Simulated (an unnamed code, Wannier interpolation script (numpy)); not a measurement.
## 2H PtS2 monolayer: intrinsic spin Hall effect

Aim: the intrinsic spin Hall conductivity of 2H PtS2 monolayer and its change with filling.

Calculated with the unnamed code; PBE, plane waves, spinors with spin–orbit coupling; Wannier interpolation.

### 1. Starting point

The cell holds 3 atoms: 1 Pt and 2 S. Cell: a = 3.070 Å, b = 3.070 Å, c = 16.120 Å, α = 90.0°, β = 90.0°, γ = 120.0°. own sheet built from covalent radii, 13 A of vacuum; start for a relaxation. Vacuum lies along c.

 

### 2. Coarse relaxation

The built sheet is only a guess, so atoms and in-plane cell are relaxed first, cheaply: no spin–orbit coupling and a coarse mesh. The height of the cell is held.

The input, input.yaml:

```yaml
crystal:
  lattice:
    - [3.07034, 0.0, 0.0]
    - [-1.53517, 2.658992, 0.0]
    - [0.0, 0.0, 16.12]
  atoms:
    - { symbol: Pt, position: [0.0, 0.0, 0.5] }
    - { symbol: S, position: [0.33333333, 0.66666667, 0.59681733] }
    - { symbol: S, position: [0.33333333, 0.66666667, 0.40318267] }
kpoints:
  mp_grid: { grid: [6, 6, 1] }
scf:
  occupations: { method: fermi_dirac, width: 0.05 }
  max_iter: 100
hamiltonian:
  xc: pbe
relax:
  adjacent_minimum: "off"
  f_tol: 0.05
  max_steps: 40
  cell: { fix: [c, alpha, beta] }
```

Run with:

```sh
$ dft run input.yaml --threads 4 --pin off --max-ram 10240MiB --backend cpu --events-out ev --progress --plain --runs-dir out
```

Numbers of over 12 decimals in the logs are rounded to 6 here.

The log of the run:

```text
Engine: dft, aarch64-unknown-linux-gnu
Pseudopotentials: kind: paw
Pseudopotential: Pt, paw, valence charge 18, recommended cutoff 420 eV (normal), Pt.paw
Pseudopotential: S, paw, valence charge 6, recommended cutoff 420 eV (normal), S.paw
Functional definition: PBE
  parameter kappa = 0.804
  parameter beta = 0.066725
  exchange = pbe_x(kappa = kappa, mu = beta*pi^2/3)
[...]
F+E_penalty+E_count = -14326.46609876 eV   max|allowed force component| = 3.269e-3 eV/Å   (the final SCF, on the basis selected at the relaxed cell)
  cell:  # Å, volume = 167.3242 Å³
    - [3.462036, 0.0, 0.0]
    - [-1.731018, 2.998211, 0.0]
    - [0.0, 0.0, 16.12]
  atoms:
    - { symbol: Pt, position: [3.7007434429898743e-17, 3.28954968574308e-17, 0.5] }
    - { symbol: S, position: [0.333333, 0.666667, 0.587442] }
    - { symbol: S, position: [0.333333, 0.666667, 0.412558] }
[key lines of the parts left out:]
SCF converged after 5 iterations
Free energy (F): -14326.466099 eV
Fermi energy:    0.104971 eV
P = ⅓ Tr σ = 0.0269 GPa (0.269 kbar)
```

Elapsed: 3.7 s, on 4 threads of Arm Neoverse V2, shared host; peak memory 0.39 GiB; 13 s of CPU time.

The steps of the relaxation:

```tsv
step	energy less that of the first step (eV)	largest force component (eV/Å)	pressure (GPa)	volume (Å³)
1	0.0000	1.5869	8.99	131.60
2	-0.5683	0.2161	2.00	144.74
3	-0.7951	0.2511	0.28	158.69
4	-0.8284	0.0091	-0.10	167.02
5	-0.8290	0.0050	-0.03	166.09
6*	-0.8421	0.0065	0.12	166.09
7	-0.8429	0.0033	0.03	167.32
8*	-0.8430	0.0033	0.03	167.32
```

Relaxation steps marked * repeat the geometry before them on a plane-wave basis chosen anew for their cell, so energy and pressure can jump there.

Forces are held to the 12 operations that the run works with; a distortion that breaks them can't arise in this run.

```tsv
cell as run	before	after	change
a (Å)	3.070	3.462	+12.8 %
b (Å)	3.070	3.462	+12.8 %
```

The atoms that moved most (Å, along periodic axes as changes of fractional coordinates times the final cell, across vacuum about the mean position):

```tsv
atom	dx	dy	dz	length
S3	0.000	0.000	0.151	0.151
S2	0.000	0.000	-0.151	0.151
```

Final coordinates:

```xyz
3
Lattice="3.4620 0.0000 0.0000 -1.7310 2.9982 0.0000 0.0000 0.0000 16.1200" Properties=species:S:1:pos:R:3
Pt    0.0000    0.0000    8.0600
S     0.0000    1.9988    9.4696
S     0.0000    1.9988    6.6504
```

### 3. Relaxation

A finer mesh and a tighter force limit carry the relaxation on; a new start also renews the basis for the changed cell.

The input, input.yaml:

```yaml
crystal:
  lattice:
    - [3.4620358779, 0.0, 0.0]
    - [-1.731017939, 2.9982110191, 0.0]
    - [0.0, 0.0, 16.12]
  atoms:
    - { symbol: Pt, position: [0.0, 0.0, 0.5] }
    - { symbol: S, position: [0.3333333333, 0.6666666667, 0.5874421008] }
    - { symbol: S, position: [0.3333333333, 0.6666666667, 0.4125578992] }
kpoints:
  mp_grid: { grid: [8, 8, 1] }
scf:
  occupations: { method: fermi_dirac, width: 0.05 }
  max_iter: 100
hamiltonian:
  xc: pbe
relax:
  adjacent_minimum: "off"
  f_tol: 0.01
  max_steps: 60
  cell: { fix: [c, alpha, beta] }
```

The log of the run:

```text
[...]
Crystal: 3 atoms, lattice volume = 167.324 Å³
Basis set: ecut = 420 eV, 3239 PW (Γ), exchange–correlation on 48×48×216 points (8 copies of the dense FFT grid, shifted against one another)
Bands: 19, of which v1, the nominal top of the filled ones, is band 15 counted from 1 (14 counted from 0)
Symmetry: 12 space group operations
[...]
k-points: 10 of 64 (time reversal used)
[...]
P = ⅓ Tr σ = 0.0012 GPa (0.012 kbar)
--- Relaxed structure (3 steps of the walk, 3 accepted, 1 SCFs on fresh bases) ---
[...]
cell:  # Å, volume = 170.6069 Å³
    - [3.495831, 2.9149267001110833e-11, 0.0]
    - [-1.747915, 3.027478, 0.0]
    - [0.0, 0.0, 16.12]
  atoms:
    - { symbol: Pt, position: [0, -2.8783559898885975e-17, 0.5] }
    - { symbol: S, position: [0.333333, 0.666667, 0.585568] }
    - { symbol: S, position: [0.333333, 0.666667, 0.414432] }
[key lines of the parts left out:]
SCF converged after 5 iterations
Free energy (F): -14326.467895 eV
Fermi energy:    0.155334 eV
```

Run time: 2.5 s. Hardware: 4 threads; peak memory 0.39 GiB; 8.9 s of CPU time.

The steps of the relaxation:

```tsv
step	energy less that of the first step (eV)	largest force component (eV/Å)	pressure (GPa)	volume (Å³)
1	0.0000	0.1089	0.05	167.32
2	-0.0050	0.0320	0.01	169.64
3	-0.0054	0.0001	0.00	170.61
4*	-0.0055	0.0000	0.00	170.61
```

Relaxation steps marked * repeat the geometry before them on a plane-wave basis chosen anew for their cell, so energy and pressure can jump there.

The run keeps the 12 symmetry operations that it works with, so distortions that break them were not tested.

```tsv
cell as run	before	after	change
a (Å)	3.462	3.496	+1.0 %
b (Å)	3.462	3.496	+1.0 %
```

The atoms that moved most (Å, along periodic axes as changes of fractional coordinates times the final cell, across vacuum about the mean position):

```tsv
atom	dx	dy	dz	length
S3	0.000	0.000	0.030	0.030
S2	0.000	0.000	-0.030	0.030
```

Final coordinates:

```xyz
3
Lattice="3.4958 0.0000 0.0000 -1.7479 3.0275 0.0000 0.0000 0.0000 16.1200" Properties=species:S:1:pos:R:3
Pt    0.0000    0.0000    8.0600
S     0.0000    2.0183    9.4394
S     0.0000    2.0183    6.6806
```

The relaxations use PAW potentials, the runs below norm-conserving ones.

### 4. Self-consistent run

A spin Hall current needs spin–orbit coupling here, so the states are spinors from the start. The run fixes the density and the energy scale for the windows of the Wannier step. A path through the zone is solved too, as a test for the model.

The input, input.yaml:

```yaml
crystal:
  lattice:
    - [3.495830999, 0.0, 0.0]
    - [-1.7479154995, 3.0274784525, 0.0]
    - [0.0, 0.0, 16.12]
  atoms:
    - { symbol: Pt, position: [0.0, 0.0, 0.5] }
    - { symbol: S, position: [0.3333333333, 0.6666666667, 0.5855679229] }
    - { symbol: S, position: [0.3333333333, 0.6666666667, 0.4144320771] }
kpoints:
  mp_grid: { grid: [7, 7, 1] }
  band_path:
    path:
      - [0.0, 0.0, 0.0]
      - [0.5, 0.0, 0.0]
      - [0.3333333333, 0.3333333333, 0.0]
      - [0.0, 0.0, 0.0]
    npoints: 15
scf:
  occupations: { method: fermi_dirac, width: 0.05 }
  n_extra_bands: 8
  max_iter: 120
hamiltonian:
  xc: pbe
  pseudopotentials: { kind: nc_fr }
magnetization:
  noncollinear: true
  spin_orbit: true
basis:
  ecutwfc: "40.4 Ry"
output:
  write_bands: true
  eigenvalues: true
checkpoint:
  write: ck
```

The log of the run:

```text
Warning: basis.ecutwfc = 549.670002 eV is below the records' recommended 1142.878222 eV, and the density's cutoff is lower with it unless basis.ecutrho_ratio is high enough to keep the records' density cutoff: compare with a run at a higher cutoff
[...]
non-collinear run that drives no moment, with spin-orbit: no starting moment large enough to seed its density (crystal.atoms[].spin), no starting occupations that ask for one, no magnetisation constraint and no magnetic field, so the semilocal B_xc is pinned to zero
Crystal: 3 atoms, lattice volume = 170.607 Å³
Basis set: ecut = 549.670002 eV, 5041 PW (Γ)
Bands: 38, of which v1, the nominal top of the filled ones, is band 30 counted from 1 (29 counted from 0)
Symmetry: 12 space group operations + 12 with time reversal
[...]
k-points: 8 of 49 (time reversal used)
Projection manifold: j_resolved (fully-relativistic pseudo-atomic orbitals)
[...]
SCF iter   1: F=—  HF=-4156.859743 eV  |F-HF|=—  |Δ(HF+E_count)|=         —  Δρ=5.99e-2  dr2=7.67e0  dr2_m=0.00e0 (ungated)  ethr=3.10e-3  |M|=0.00e0 ∫|m|=0.00e0 μB  |m|>n=0.0e0 m-floor=0.0e0 τ_xc=0.0e0  β_m=1.00  ⟨swp⟩=14.8  Hψ=2169  notcnv=0
[...]
spin=Noncollinear: LDOS preconditioning applied to the charge; magnetization (m_x, m_y, m_z) channels mix plain (no charge-response kernel on spin).
SCF iter   2: F=—  HF=-4155.790691 eV  |F-HF|=—  |Δ(HF+E_count)|=    1.07e0  Δρ=1.68e-2  dr2=7.71e-1  dr2_m=0.00e0 (ungated)  ethr=3.10e-3  |M|=0.00e0 ∫|m|=0.00e0 μB  |m|>n=0.0e0 m-floor=0.0e0 τ_xc=0.0e0  β_m=1.00  ⟨swp⟩=3.0  Hψ=741  notcnv=0  defer=2
[...]
SCF iter   7: F=-4155.670002 eV  HF=-4155.670002 eV  |F-HF|=6.64e-9  |Δ(HF+E_count)|=   2.47e-7  Δρ=3.08e-6  dr2=1.05e-8  dr2_m=0.00e0 (ungated)  ethr=3.33e-10  |M|=0.00e0 ∫|m|=0.00e0 μB  |m|>n=0.0e0 m-floor=0.0e0 τ_xc=0.0e0  ⟨swp⟩=6.1  Hψ=1225  notcnv=0
SCF 1 converged in 7 iterations: F = -4155.670002 eV  dr2 = 1.05e-8
NSCF: frozen V_eff on 46 k-points
SCF converged after 7 iterations
Magnetization: |M| = 0.0000 μB,  M = (+0.0000, +0.0000, +0.0000) μB
Absolute magnetization: 0.0000 μB (∫|m|)
  site 0: m = (+0.0000, +0.0000, +0.0000) μB, |m| = 0.0000 μB  (R = 1.01 Å)
  site 1: m = (+0.0000, +0.0000, +0.0000) μB, |m| = 0.0000 μB  (R = 1.01 Å)
  site 2: m = (+0.0000, +0.0000, +0.0000) μB, |m| = 0.0000 μB  (R = 1.01 Å)
Free energy (F): -4155.670002 eV
[...]
Internal energy: -4155.656546 eV  (E = F + TS)
E sigma→0 (E₀):  -4155.663274 eV
Entropy (-TS):   -0.013456 eV (-4.485 meV/atom)
Fermi energy:    0.161641 eV
[...]
--- Band table (eV; the first three rows and the last of 8) ---
  k-point 0: bands = [... 26 lower, 0.3244, 0.3244, 0.3923, 0.3923, 0.7736, 0.7736, 0.9223, 0.9223, ... 4 higher]
  k-point 1: bands = [... 26 lower, -0.1504, -0.1504, 0.1829, 0.1829, 0.4711, 0.4711, 0.7206, 0.7206, ... 4 higher]
  k-point 2: bands = [... 26 lower, -0.8666, -0.8666, -0.3707, -0.3707, 0.3885, 0.3885, 1.1503, 1.1503, ... 4 higher]
  k-point 7: bands = [... 26 lower, -2.7020, -2.4952, -1.0497, -0.2911, 0.6996, 0.8184, 1.3852, 1.3953, ... 4 higher]
```

Run time: 16 s. Hardware: 4 threads; peak memory 0.91 GiB.

The column dr2 measures how far the density is from self-consistency, as an energy; F and HF (Harris–Foulkes) agree once it is small.

Read from the output:

```
Fermi energy : 0.1616 eV
```

The run, held to time reversal, converged; its Fermi energy lies at 0.16 eV on this program's zero.

The cutoff lies under the one recommended for these potentials, to save time; total energies need not be converged at it.

### 5. Topological invariants

The run restarts from the converged density, follows the filled states over planes of the zone, and reads parities where the symmetry of the state allows it.

input.yaml, the sections that differ from step 4:

```yaml
kpoints:
  mp_grid: { grid: [7, 7, 1] }
checkpoint:
  read: ck
output:
  topological_invariants: true
# crystal, scf, hamiltonian, magnetization, basis: as in step 4
```

The log of the run:

```text
[...]
Crystal: 3 atoms, lattice volume = 170.607 Å³
Basis set: ecut = 549.670002 eV, 5041 PW (Γ)
Bands: 38, of which v1, the nominal top of the filled ones, is band 30 counted from 1 (29 counted from 0)
Symmetry: 12 space group operations + 12 with time reversal
[...]
k-points: 8 of 49 (time reversal used)
[...]
smallest direct gap kept (no minimum is searched for): 9.78e-5 eV, known to 3.2e-3 eV, at k = (0.1964, 0.7679, 0.0000) in reciprocal vectors
  plane       ν
  k3 = 0      –   in a cell that reaches it, or an image of one, bands 30 and 31 are not found separated: smallest gap kept 9.78e-5 eV, known to 3.2e-3 eV, at k = (0.1964, 0.7679, 0.0000) in reciprocal vectors
[key lines of the parts left out:]
Converged-ψ floor refinement (derivative, response, wavefunction or occupation consumer): ⟨swp⟩=7.0  Hψ=2144  notcnv=0
SCF converged after 3 iterations
Magnetization: |M| = 0.0000 μB,  M = (+0.0000, +0.0000, +0.0000) μB
Free energy (F): -4155.670002 eV
Fermi energy:    0.161602 eV
```

It took 15 s on 4 threads; peak memory 1.1 GiB.

Planes of the zone:

```tsv
normal	place	result
b3	centre	bands touch or are unresolved
```

The lowest 30 bands and the next ones touch, or come too close for this mesh to tell, so no index of the whole zone is read.

### 6. The Wannier set

Hall sums need up to millions of k-points, far too many to solve directly. Wannier functions carry the Hamiltonian from a coarse mesh to any point. States in the frozen window are kept exactly on the mesh, and the wide outer window gives the s and p orbitals states to project on.

Trial orbitals: Pt 6s, Pt 5d, S 3s and S 3p (28 spinor functions). The windows are counted from the Fermi energy of the run before: outer to 10.3 eV above it, frozen to 2.6 eV.

Changes to input.yaml since step 5:

```diff
@@ -25,3 +25,12 @@
   read: ck
+  post_process_only: true
 output:
-  topological_invariants: true
+  wannier:
+    kmesh: [5, 5, 1]
+    projections:
+      - { species: Pt, l: s, shell: 6 }
+      - { species: Pt, l: d, shell: 5 }
+      - { species: S, l: s, shell: 3 }
+      - { species: S, l: p, shell: 3 }
+    seedname: w
+    disentanglement: { window: [-15.18, 10.43], frozen_window: [-15.18, 2.82] }
```

The log of the run:

```text
[...]
Crystal: 3 atoms, lattice volume = 170.607 Å³
Basis set: ecut = 549.670002 eV, 5041 PW (Γ)
Bands: 38, of which v1, the nominal top of the filled ones, is band 30 counted from 1 (29 counted from 0)
Symmetry: 12 space group operations + 12 with time reversal
[...]
k-points: 8 of 49 (time reversal used)
Projection manifold: j_resolved (fully-relativistic pseudo-atomic orbitals)
[...]
SCF 1: post-processed at a frozen density
[...]
WARN: eigensolver did not converge (k=0): 2 band(s) unlocked after 20 sweeps at ethr=1.29e-12 eV (storage-precision floor; scheduled 1.00e-12 eV) (lowest unlocked band 36, counted from 0; max residual 2.14e-3 eV among the unlocked bands, 2.14e-3 eV over every band; other slots of this pass that fall short are told together in one closing line; warning suppressed until the next SCF loop or pass starts)
WARN: eigensolver did not converge in 8 slots of this pass, the one above among them; of largest residual over every band (k=6): 4 band(s) unlocked (lowest unlocked band 34, counted from 0; max residual 3.11e-2 eV among the unlocked bands, 3.11e-2 eV over every band); of lowest unlocked band (k=1): band 34
the Wannier pass solved 8 of the 25 points of its mesh, and has the states at the others by symmetry: states obtained by the crystal's operations at points that were solved too leave a residual of 1.55e-11 eV (read by the count's bands and the next), within 1.11e-5 eV
[...]
post-processed at a frozen density (a non-self-consistent diagonalisation pass)
Frozen density: held to its close (this run's Kohn–Sham map moves it by 1.018 times the closing residual that it is held to, a close tighter than 2.5e-8 e/Å³ being held as that figure; up to 4 times is held)
Magnetization: |M| = 0.0000 μB,  M = (+0.0000, +0.0000, +0.0000) μB
Absolute magnetization: 0.0000 μB (∫|m|)
  site 0: m = (+0.0000, +0.0000, +0.0000) μB, |m| = 0.0000 μB  (R = 1.01 Å)
  site 1: m = (+0.0000, +0.0000, +0.0000) μB, |m| = 0.0000 μB  (R = 1.01 Å)
  site 2: m = (+0.0000, +0.0000, +0.0000) μB, |m| = 0.0000 μB  (R = 1.01 Å)
Free energy (F): -4155.670002 eV
[...]
Internal energy: -4155.656546 eV  (E = F + TS)
E sigma→0 (E₀):  -4155.663274 eV
Entropy (-TS):   -0.013456 eV (-4.485 meV/atom)
Fermi energy:    0.161641 eV
[...]
--- Band table (eV; the first three rows and the last of 8) ---
  k-point 0: bands = [... 26 lower, 0.3244, 0.3244, 0.3923, 0.3923, 0.7736, 0.7736, 0.9223, 0.9223, ... 4 higher]
  k-point 1: bands = [... 26 lower, -0.1504, -0.1504, 0.1829, 0.1829, 0.4711, 0.4711, 0.7206, 0.7206, ... 4 higher]
  k-point 2: bands = [... 26 lower, -0.8666, -0.8666, -0.3707, -0.3707, 0.3885, 0.3885, 1.1503, 1.1503, ... 4 higher]
  k-point 7: bands = [... 26 lower, -2.7020, -2.4952, -1.0497, -0.2911, 0.6996, 0.8184, 1.3852, 1.3953, ... 4 higher]
```

Run time: 18 s. Hardware: 4 threads; peak memory 0.8 GiB.

The run warns that some states missed the solver's threshold; the test on the path below shows whether that reached the model.

The run wrote the overlaps, projections and energies for the next step.

[end of part 1 of 2]

[Logs and program files are shortened in this print: banners, set-up blocks, solver, clock and traceback lines can be left out without a mark of their own.]

[Logs are printed without paths, hosts, clocks, repeated set-up lines and the standing remarks that a program may print on its own settings, such as how far it seeks lower states.]

[Hosts, paths, dates, database ids (printed as entryN), source tags and the programs' standing remarks are cut or masked in the printed files.]

[Where a cell is said to come from a database of computed structures, the database is the Materials Project.]

[Lattice constants of own cells that a recipe calls measured were typed without a cited source.]
